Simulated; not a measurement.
**N on Ta(100): change of the work function**

How does N on the hollow site change the work function of Ta(100) as the layer fills?

Main program and level: unnamed code; plane-wave DFT, PBE, built-in PAW, in the first sound run; inputs show where later runs differ.

Report form: the programs' logs are mostly left out.

### 1. The starting structure

The cell holds 5 atoms: 5 Ta. Cell: a = 3.310 Å, b = 3.310 Å, c = 24.620 Å, α = 90.0°, β = 90.0°, γ = 90.0°. Vacuum lies along c.

### 2. The clean slab

The bare slab comes first, as the zero from which every change is counted. The two lowest layers are held at bulk places and the upper ones relax. The dipole correction removes the false field that a one-sided slab makes across the periodic vacuum, so each face gets a flat vacuum level of its own.

input.yaml reads:

```yaml
crystal:
  lattice:
    - [3.31, 0.0, 0.0]
    - [0.0, 3.31, 0.0]
    - [0.0, 0.0, 24.62]
  atoms:
    - { symbol: Ta, position: [0.0, 0.0, 0.3655564582] }
    - { symbol: Ta, position: [0.5, 0.5, 0.4327782291] }
    - { symbol: Ta, position: [0.0, 0.0, 0.5] }
    - { symbol: Ta, position: [0.5, 0.5, 0.5672217709] }
    - { symbol: Ta, position: [0.0, 0.0, 0.6344435418] }
kpoints:
  mp_grid: { grid: [9, 9, 1] }
hamiltonian:
  xc: pbe
scf:
  occupations: { method: fermi_dirac, width: 0.1 }
  convergence: { dr2_threshold: 1.0e-08 }
efield:
  axis: 3
  dipole_correction: true
  ramp_position: 0.97
  ramp_width: 0.06
relax:
  f_tol: 0.02
  max_steps: 60
  constraints: [{ sites: [0, 1] }]
output:
  write_potential: true
  write_density: true
  volumetric_format: npy
```

Run with:

```sh
$ dft run input.yaml --threads 4 --pin off --max-ram 12288MiB --backend cpu --events-out ev --progress --plain --runs-dir out
```

Elapsed: 17 s, on 4 threads of Arm Neoverse V2, shared host; peak memory 0.59 GiB.

The steps of the relaxation:

```csv
step,energy less that of the first step (eV),largest force component (eV/Å)
1,0.0000,1.4257
2,-0.0100,1.9585
3,-0.1511,0.1827
4,-0.1533,0.0670
5,-0.1540,0.0082
```

The run keeps the 8 symmetry operations that it works with, so distortions that break them were not tested.

The atoms that moved most (Å):

```csv
atom,dx,dy,dz,length
Ta5,0.000,0.000,-0.165,0.165
Ta4,0.000,0.000,0.047,0.047
Ta3,0.000,0.000,0.013,0.013
```

Final coordinates:

```cif
data_structure
_symmetry_space_group_name_H-M 'P 1'
_symmetry_Int_Tables_number 1
_cell_length_a 3.3100
_cell_length_b 3.3100
_cell_length_c 24.6200
_cell_angle_alpha 90.000
_cell_angle_beta 90.000
_cell_angle_gamma 90.000
_cell_volume 269.74
loop_
_atom_site_label
_atom_site_type_symbol
_atom_site_fract_x
_atom_site_fract_y
_atom_site_fract_z
_atom_site_occupancy
Ta1 Ta 0.00000 0.00000 0.36556 1
Ta2 Ta 0.50000 0.50000 0.43278 1
Ta3 Ta 0.00000 0.00000 0.50053 1
Ta4 Ta 0.50000 0.50000 0.56915 1
Ta5 Ta 0.00000 0.00000 0.62775 1
```

This step gave:

```
energy at zero smearing        : -49657.6592 eV
work function, upper face      : 3.765 eV
work function, lower face      : 3.964 eV
dipole along the normal        : 0.01202 e·Å
step between the vacuum levels : -0.1986 eV
```

Running mean over 1.655 Å of the planar mean; the ramp of the sawtooth is left out. The electron's electrostatic potential energy less the Fermi level by z:

z (Å), electron's electrostatic potential energy less the Fermi level (eV) and a bar from the least value:
```
        4        4.0 ##############################
        5        3.9 ##############################
        6        3.8 ##############################
        7        3.0 ############################
        8       -2.6 ##################
        9       -9.8 ####
       10      -10.2 ###
       11      -10.0 ####
       12      -10.1 ###
       13       -9.8 ####
       14      -10.7 ##
       15      -11.9 
       16       -6.9 #########
       17        1.4 #########################
       18        3.5 #############################
       19        3.7 ##############################
       20        3.8 ##############################
       21        3.8 ##############################
```

The relaxation took 5 steps and lowered the energy by 0.15 eV; the largest force on the free atoms ends at 0.0082 eV/Å.

The work function of the upper face is 3.77 eV.

### 3. Adsorbate added, k-mesh 5×5×1, coverage 0.25 ML

System of this step: Ta20N (N/Ta(100)). The cell holds 21 atoms: 20 Ta and 1 N. Its edges and angles: a = 6.620 Å, b = 6.620 Å, c = 25.030 Å, α = 90.0°, β = 90.0°, γ = 90.0°. Vacuum lies along c.

The clean slab as it ended is repeated in the plane and the adsorbate is set on one face; the cell's size fixes the coverage, and the k-mesh shrinks with it to keep the sampling density about even. Adsorbate and upper layers relax, since the dipole depends on the height.

input.yaml reads:

```yaml
crystal:
  lattice:
    - [6.62, 0.0, 0.0]
    - [0.0, 6.62, 0.0]
    - [0.0, 0.0, 25.0297519219]
  atoms:
    - { symbol: Ta, position: [0.0, 0.0, 0.3595720816] }
    - { symbol: Ta, position: [0.25, 0.25, 0.4256933921] }
    - { symbol: Ta, position: [0.0, 0.0, 0.4923408585] }
    - { symbol: Ta, position: [0.25, 0.25, 0.5598313407] }
    - { symbol: Ta, position: [0.0, 0.0, 0.6174752426] }
    - { symbol: Ta, position: [0.0, 0.5, 0.3595720816] }
    - { symbol: Ta, position: [0.25, 0.75, 0.4256933921] }
    - { symbol: Ta, position: [0.0, 0.5, 0.4923408585] }
    - { symbol: Ta, position: [0.25, 0.75, 0.5598313407] }
    - { symbol: Ta, position: [0.0, 0.5, 0.6174752426] }
    - { symbol: Ta, position: [0.5, 0.0, 0.3595720816] }
    - { symbol: Ta, position: [0.75, 0.25, 0.4256933921] }
    - { symbol: Ta, position: [0.5, 0.0, 0.4923408585] }
    - { symbol: Ta, position: [0.75, 0.25, 0.5598313407] }
    - { symbol: Ta, position: [0.5, 0.0, 0.6174752426] }
    - { symbol: Ta, position: [0.5, 0.5, 0.3595720816] }
    - { symbol: Ta, position: [0.75, 0.75, 0.4256933921] }
    - { symbol: Ta, position: [0.5, 0.5, 0.4923408585] }
    - { symbol: Ta, position: [0.75, 0.75, 0.5598313407] }
    - { symbol: Ta, position: [0.5, 0.5, 0.6174752426] }
    - { symbol: "N", position: [0.25, 0.25, 0.6404279184] }
kpoints:
  mp_grid: { grid: [5, 5, 1] }
hamiltonian:
  xc: pbe
scf:
  occupations: { method: fermi_dirac, width: 0.1 }
  convergence: { dr2_threshold: 1.0e-08 }
efield:
  axis: 3
  dipole_correction: true
  ramp_position: 0.97
  ramp_width: 0.06
relax:
  f_tol: 0.02
  max_steps: 60
  constraints: [{ sites: [0, 1, 5, 6, 10, 11, 15, 16] }]
output:
  bader: true
  dos: { projected: true, e_range: [-8, 4] }
  write_potential: true
  write_density: true
  volumetric_format: npy
  elf: true
```

It took 4.6 min on 4 threads; peak memory 3.7 GiB.

This run has no spin polarisation although its electron count is odd.

The steps of the relaxation:

```csv
step,energy less that of the first step (eV),largest force component (eV/Å)
1,0.0000,4.0816
2,-0.8712,0.7965
3,-0.9973,1.0348
4,-1.1840,0.2210
5,-1.1881,0.1507
6,-1.1899,0.0174
```

Forces are held to the 8 operations that the run works with; a distortion that breaks them can't arise in this run.

The atoms that moved most (Å):

```csv
atom,dx,dy,dz,length
Ta4,0.000,0.000,-0.248,0.248
Ta5,0.136,0.136,0.093,0.214
Ta15,-0.136,0.136,0.093,0.214
Ta10,0.136,-0.136,0.093,0.214
Ta20,-0.136,-0.136,0.093,0.214
Ta19,0.000,0.000,0.104,0.104
Ta18,0.030,0.030,-0.008,0.043
Ta8,-0.030,0.030,-0.008,0.043
```

The relaxed structure:

```xyz
21
Lattice="6.6200 0.0000 0.0000 0.0000 6.6200 0.0000 0.0000 0.0000 25.0298" Properties=species:S:1:pos:R:3
Ta    0.0000    0.0000    9.0000
Ta    1.6550    1.6550   10.6550
Ta   -0.0295   -0.0295   12.3152
Ta    1.6550    1.6550   13.7649
Ta    0.1360    0.1360   15.5484
Ta    0.0000    3.3100    9.0000
Ta    1.6550    4.9650   10.6550
Ta   -0.0295    3.3395   12.3152
Ta    1.6550    4.9650   14.0525
Ta    0.1360    3.1740   15.5484
Ta    3.3100    0.0000    9.0000
Ta    4.9650    1.6550   10.6550
Ta    3.3395   -0.0295   12.3152
Ta    4.9650    1.6550   14.0525
Ta    3.1740    0.1360   15.5484
Ta    3.3100    3.3100    9.0000
Ta    4.9650    4.9650   10.6550
Ta    3.3395    3.3395   12.3152
Ta    4.9650    4.9650   14.1161
Ta    3.1740    3.1740   15.5484
N     1.6550    1.6550   16.0053
```

This step gave:

| Item | Value |
| --- | --- |
| energy at zero smearing | -199017.6537 eV |
| work function, upper face | 3.609 eV |
| work function, lower face | 3.965 eV |
| dipole along the normal | 0.08610 e·Å |
| step between the vacuum levels | -0.3555 eV |

Running mean over 1.655 Å of the planar mean; the ramp of the sawtooth is left out. The electron's electrostatic potential energy less the Fermi level by z:

z (Å), electron's electrostatic potential energy less the Fermi level (eV) and a bar from the least value:
```
        4        4.0 ##############################
        5        4.0 ##############################
        6        3.8 ##############################
        7        3.0 ############################
        8       -2.6 #################
        9       -9.8 ###
       10      -10.2 ###
       11      -10.1 ###
       12      -10.1 ###
       13       -9.9 ###
       14      -10.2 ###
       15      -11.5 
       16       -8.4 ######
       17        0.7 ########################
       18        3.3 #############################
       19        3.6 #############################
       20        3.6 #############################
       21        3.6 #############################
```

The density of states has structure finer than the step of the table below, so its rows give means over 0.25 eV, whole bins alone (the curve runs from -8 to 1.92 eV). Peaks (eV: height): -2.350: 65.7, -2.230: 40.0, -1.410: 45.1, -1.320: 49.4, -1.260: 45.3, -1.170: 48.8, 0.480: 40.0.

The density of states by energy, zero at the Fermi level; means over each step:

```csv
energy (eV),density of states (states/eV a cell)
-7.75,0
-7.50,0.0109
-7.25,1.12
-7.00,1.32
-6.75,1.78
-6.50,2.10
-6.25,0.998
-6.00,5.96
-5.75,7.56
-5.50,6.14
-5.25,1.80
-5.00,6.80
-4.75,7.24
-4.50,8.26
-4.25,6.38
-4.00,9.57
-3.75,12.7
-3.50,15.5
-3.25,16.1
-3.00,19.3
-2.75,18.4
-2.50,13.8
-2.25,28.2
-2.00,18.9
-1.75,20.2
-1.50,24.4
-1.25,38.8
-1.00,25.8
-0.75,29.1
-0.50,28.7
-0.25,22.7
0.00,18.1
0.25,19.2
0.50,31.4
0.75,19.9
1.00,18.3
1.25,13.0
1.50,17.7
1.75,21.0
```

Projected DOS per atom over height of the atomic layer and energy from the Fermi level. Layers: Ta4 Ta4 Ta4 Ta4 Ta4 N from below.

Ten even steps from '0' (0.00 states/eV) to '9' (3.13 states/eV), each cell a mean:
```
412140
311030
621140
722240
322230
534340
545440
444430
331320
232332
332220
222210
222210
011100
011103
000003
000119
000013
000000
000000
000000
000000
```
Columns: height of the atomic layer (Å) from 9 to 16.0 (not evenly spaced); rows upwards: energy from the Fermi level (eV) from -7.96 to 1.84.

Valence density in the ca plane at fractional y = 0.250, with atoms of Ta and N within 0.2 Å of it. It is the smooth field of the valence electrons, not physical close to the nuclei.

Ten even steps from '0' (0.0 e/Å³) to '9' (4.2 e/Å³), each cell a mean:
```
00000000000000000000000000000000000000000000
00000001110000001110000000000000000000000000
00000025641000014652000000000000000000000000
00000159983000038995100000000000000000000000
00000169993000039996100000000000000000000000
00000038962000026984100000000000000000000000
00000012321000002321000000000000000000000000
00000000000000000000000000000000000000000000
00000000000000000000000000000000000000000000
00000000000000000000000000000000000000000000
00000001110000001100001100000000000000000000
00000025641000136631013310000000000000000000
00000159983000279962136731000000000000000000
00000169993000289972137841000000000000000000
00000038962000159851124520000000000000000000
00000012320000013310011110000000000000000000
00000000000000000000000000000000000000000000
00000000000000000000000000000000000000000000
```
Columns run along c (16.0 Å, from fractional 0.31 to 0.95 of the cell), rows up along a (6.6 Å). Atoms in or near the plane, at fractional coordinates: Ta at (0.43, 0.25), Ta at (0.55, 0.25), Ta at (0.43, 0.75), Ta at (0.56, 0.75), N at (0.64, 0.25).

ELF in the ca plane at fractional y = 0.250, with atoms of Ta and N within 0.2 Å of it. It is the smooth field of the valence electrons, not physical close to the nuclei.

Ten even steps from '0' (0.00) to '9' (0.80), each cell a mean:
```
33456753245655553346765554310000000000000000
44566532223555532223577665321000000000000000
56665257773355337775357665321000000000000000
66653276475244258467325554321000000000000000
67752275276144257257324554321000000000000000
66664268784255248786346654321000000000000000
45566334543455424543467765321000000000000000
33456642124555542124676654320000000000000000
33357764456655664456654443210000000000000000
33457753345666543356533333210000000000000000
44566522223566422223446765310000000000000000
55665257773464367752479998520000000000000000
66653276475242485583496699620000000000000000
66652285276242483483494499630000000000000000
56664268784353377772488998520000000000000000
45566334542565335532468886310000000000000000
34467642224666532235433443210000000000000000
33357764456655654456643333210000000000000000
```
Columns run along c (16.0 Å, from fractional 0.31 to 0.95 of the cell), rows up along a (6.6 Å). Atoms in or near the plane, at fractional coordinates: Ta at (0.43, 0.25), Ta at (0.55, 0.25), Ta at (0.43, 0.75), Ta at (0.56, 0.75), N at (0.64, 0.25).

Electrostatic potential energy in the ca plane at fractional y = 0.250, with atoms of Ta and N within 0.2 Å of it. With pseudopotentials it is smooth inside the atoms' cores, unlike the true potential.

Ten even steps from '0' (-55 eV) to '9' (8 eV), each cell a mean:
```
99999999999999999999999999999999999999999999
99999987778999987778999999999999999999999999
99999863247899874236899999999999999999999999
99999730015899851003799999999999999999999999
99999730004899850002699999999999999999999999
99999741026899862014799999999999999999999999
99999875568999986557899999999999999999999999
99999998889999998889999999999999999999999999
99999999999999999999999999999999999999999999
99999999999999999999999999999999999999999999
99999987778999887788999999999999999999999999
99999863247899752357886689999999999999999999
99999730015898620026861159999999999999999999
99999730004898510026850049999999999999999999
99999741026898631147874379999999999999999999
99999875568999865578998899999999999999999999
99999998889999988889999999999999999999999999
99999999999999999999999999999999999999999999
```
Columns run along c (16.0 Å, from fractional 0.31 to 0.95 of the cell; values clipped at the 3rd and 97th percentile), rows up along a (6.6 Å). Atoms in or near the plane, at fractional coordinates: Ta at (0.43, 0.25), Ta at (0.55, 0.25), Ta at (0.43, 0.75), Ta at (0.56, 0.75), N at (0.64, 0.25).

The relaxation took 6 steps and lowered the energy by 1.2 eV; the largest force on the free atoms ends at 0.017 eV/Å.

By hand: a sheet of dipoles makes a step −p/(ε₀A) in the electron's potential. With e/ε₀ = 180.95 V·Å, p = 0.08610 e·Å and A = 43.82 Å², that is −180.95 × (0.08610) / 43.82 = -0.356 eV, and the two vacuum levels of the run differ by -0.356 eV.

The covered face has 3.61 eV, -0.16 eV against the clean one; the bare back face has moved by +0.00 eV, a measure of how thin the slab is.

### 4. Adsorbate added, k-mesh 5×5×1, coverage 0.5 ML

System of this step: Ta10N (N/Ta(100)). The cell holds 22 atoms: 20 Ta and 2 N. Its edges and angles: a = 6.620 Å, b = 6.620 Å, c = 25.030 Å, α = 90.0°, β = 90.0°, γ = 90.0°. Vacuum lies along c.

Another coverage, to see how the dipoles act on each other as their distance changes.

input.yaml: that of step 3 with these lines changed.

```diff
@@ -27,2 +27,3 @@
     - { symbol: "N", position: [0.25, 0.25, 0.6404279184] }
+    - { symbol: "N", position: [0.75, 0.75, 0.6404279184] }
 kpoints:
@@ -49,2 +50 @@
   volumetric_format: npy
-  elf: true
```

Elapsed: 3.8 min, on 4 threads; peak memory 3.8 GiB; 15 min of CPU time.

Relaxation path:

```csv
step,energy less that of the first step (eV),largest force component (eV/Å)
1,0.0000,4.4038
2,-1.0709,0.8023
3,-1.1942,0.3424
4,-1.2020,0.0594
5,-1.2023,0.0083
```

Forces are held to the 16 operations that the run works with; a distortion that breaks them can't arise in this run.

The atoms that moved most (Å):

```csv
atom,dx,dy,dz,length
Ta5,0.000,0.000,0.147,0.147
Ta10,0.000,0.000,0.147,0.147
Ta15,0.000,0.000,0.147,0.147
Ta20,0.000,0.000,0.147,0.147
Ta19,0.000,0.000,-0.145,0.145
Ta4,0.000,0.000,-0.145,0.145
Ta9,0.000,0.000,0.056,0.056
Ta14,0.000,0.000,0.056,0.056
```

Final coordinates:

```xyz
22
Lattice="6.6200 0.0000 0.0000 0.0000 6.6200 0.0000 0.0000 0.0000 25.0298" Properties=species:S:1:pos:R:3
Ta    0.0000    0.0000    9.0000
Ta    1.6550    1.6550   10.6550
Ta    0.0000    0.0000   12.2995
Ta    1.6550    1.6550   13.8675
Ta    0.0000    0.0000   15.6021
Ta    0.0000    3.3100    9.0000
Ta    1.6550    4.9650   10.6550
Ta    0.0000    3.3100   12.2995
Ta    1.6550    4.9650   14.0688
Ta    0.0000    3.3100   15.6021
Ta    3.3100    0.0000    9.0000
Ta    4.9650    1.6550   10.6550
Ta    3.3100    0.0000   12.2995
Ta    4.9650    1.6550   14.0688
Ta    3.3100    0.0000   15.6021
Ta    3.3100    3.3100    9.0000
Ta    4.9650    4.9650   10.6550
Ta    3.3100    3.3100   12.2995
Ta    4.9650    4.9650   13.8675
Ta    3.3100    3.3100   15.6021
N     1.6550    1.6550   16.0223
N     4.9650    4.9650   16.0223
```

This step gave:

```
energy at zero smearing        : -199403.8861 eV
work function, upper face      : 3.663 eV
work function, lower face      : 3.969 eV
dipole along the normal        : 0.07392 e·Å
step between the vacuum levels : -0.3052 eV
```

The density of states has structure finer than the step of the table below, so its rows give means over 0.5 eV, whole bins alone (the curve runs from -8 to 1.98 eV). Peaks (eV: height): -2.50: 56.6, -2.05: 62.8, -1.98: 92.7, -1.32: 46.6, -1.23: 54.3, 0.48: 48.5, 1.80: 54.1.

Table of density of states by energy, zero at the Fermi level; means over each step:

energy (eV), density of states (states/eV a cell) and a bar:
```
     -7.5        0.1 
     -7.0        1.3 #
     -6.5        1.9 ##
     -6.0        2.6 ###
     -5.5        8.9 #########
     -5.0        4.6 #####
     -4.5       11.4 ############
     -4.0       13.7 ##############
     -3.5       16.8 ##################
     -3.0       16.6 #################
     -2.5       17.3 ##################
     -2.0       26.6 ############################
     -1.5       27.2 ############################
     -1.0       28.7 ##############################
     -0.5       27.2 ############################
      0.0       17.7 ##################
      0.5       28.6 ##############################
      1.0       11.0 ###########
      1.5       17.6 ##################
```

Projected DOS per atom over height of the atomic layer and energy from the Fermi level. Layers: Ta4 Ta4 Ta4 Ta4 Ta4N2 from below.

Ten even steps from '_' (0.00 states/eV) to '@' (2.83 states/eV), each cell a mean:
```
++::--::==
==......::
++::......
@@--::::--
==::::::::
++--++==--
++==++--::
++++++++--
====--==--
..--..--::
::--::::..
------::..
::::::::::
......::--
..........
________..
______..::
________..
__________
__________
__________
__________
```
Columns: height of the atomic layer (Å) from 9 to 15.7; rows upwards: energy from the Fermi level (eV) from -7.96 to 1.95.

The relaxation took 5 steps and lowered the energy by 1.2 eV; the largest force on the free atoms ends at 0.0083 eV/Å.

The covered face has 3.66 eV, -0.10 eV against the clean one; the bare back face has moved by +0.00 eV, a measure of how thin the slab is.

### 5. The covered slab, k-mesh 9×9×1, coverage 1 ML

System of this step: Ta5N (N/Ta(100)). The cell holds 6 atoms: 5 Ta and 1 N. Cell: a = 3.310 Å, b = 3.310 Å, c = 25.030 Å, α = 90.0°, β = 90.0°, γ = 90.0°. Vacuum lies along c.

input.yaml, the sections that differ from step 4:

```yaml
crystal:
  lattice:
    - [3.31, 0.0, 0.0]
    - [0.0, 3.31, 0.0]
    - [0.0, 0.0, 25.0297519219]
  atoms:
    - { symbol: Ta, position: [0.0, 0.0, 0.3595720816] }
    - { symbol: Ta, position: [0.5, 0.5, 0.4256933921] }
    - { symbol: Ta, position: [0.0, 0.0, 0.4923408585] }
    - { symbol: Ta, position: [0.5, 0.5, 0.5598313407] }
    - { symbol: Ta, position: [0.0, 0.0, 0.6174752426] }
    - { symbol: "N", position: [0.5, 0.5, 0.6404279184] }
kpoints:
  mp_grid: { grid: [9, 9, 1] }
relax:
  f_tol: 0.02
  max_steps: 60
  constraints: [{ sites: [0, 1] }]
output:
  bader: true
  write_potential: true
  write_density: true
  volumetric_format: npy
# hamiltonian, scf, efield: as in step 4
```

It took 30 s on 4 threads; peak memory 0.62 GiB.

Relaxation path:

```csv
step,energy less that of the first step (eV),largest force component (eV/Å)
1,0.0000,4.8163
2,-0.7821,0.4857
3,-0.7967,0.1424
4,-0.7979,0.0092
```

Forces are held to the 8 operations that the run works with; a distortion that breaks them can't arise in this run.

The atoms that moved most (Å):

```csv
atom,dx,dy,dz,length
Ta5,0.000,0.000,0.241,0.241
Ta4,0.000,0.000,-0.107,0.107
Ta3,0.000,0.000,-0.052,0.052
N6,0.000,0.000,0.031,0.031
```

The relaxation took 4 steps and lowered the energy by 0.80 eV; the largest force on the free atoms ends at 0.0092 eV/Å.

The covered face has 3.54 eV, -0.22 eV against the clean one; the bare back face has moved by +0.00 eV, a measure of how thin the slab is.

(Continued in part 2 of 2.)

[Logs are printed without paths, hosts, clocks, repeated set-up lines and the standing remarks that a program may print on its own settings, such as how far it seeks lower states.]

[Hosts, paths, dates, database ids (printed as entryN), source tags and the programs' standing remarks are cut or masked in the printed files.]

[Maps of the electrostatic potential energy from the program leave out the sawtooth potential of an applied field or a dipole correction, so their vacuum need not be flat; planar profiles and work functions include it.]

[The density of states shown here was stored with 400 of the rows of the run's finer table, so its peaks can read low, often by over a quarter, or be missed, and its means over a window can be off by a tenth or more.]
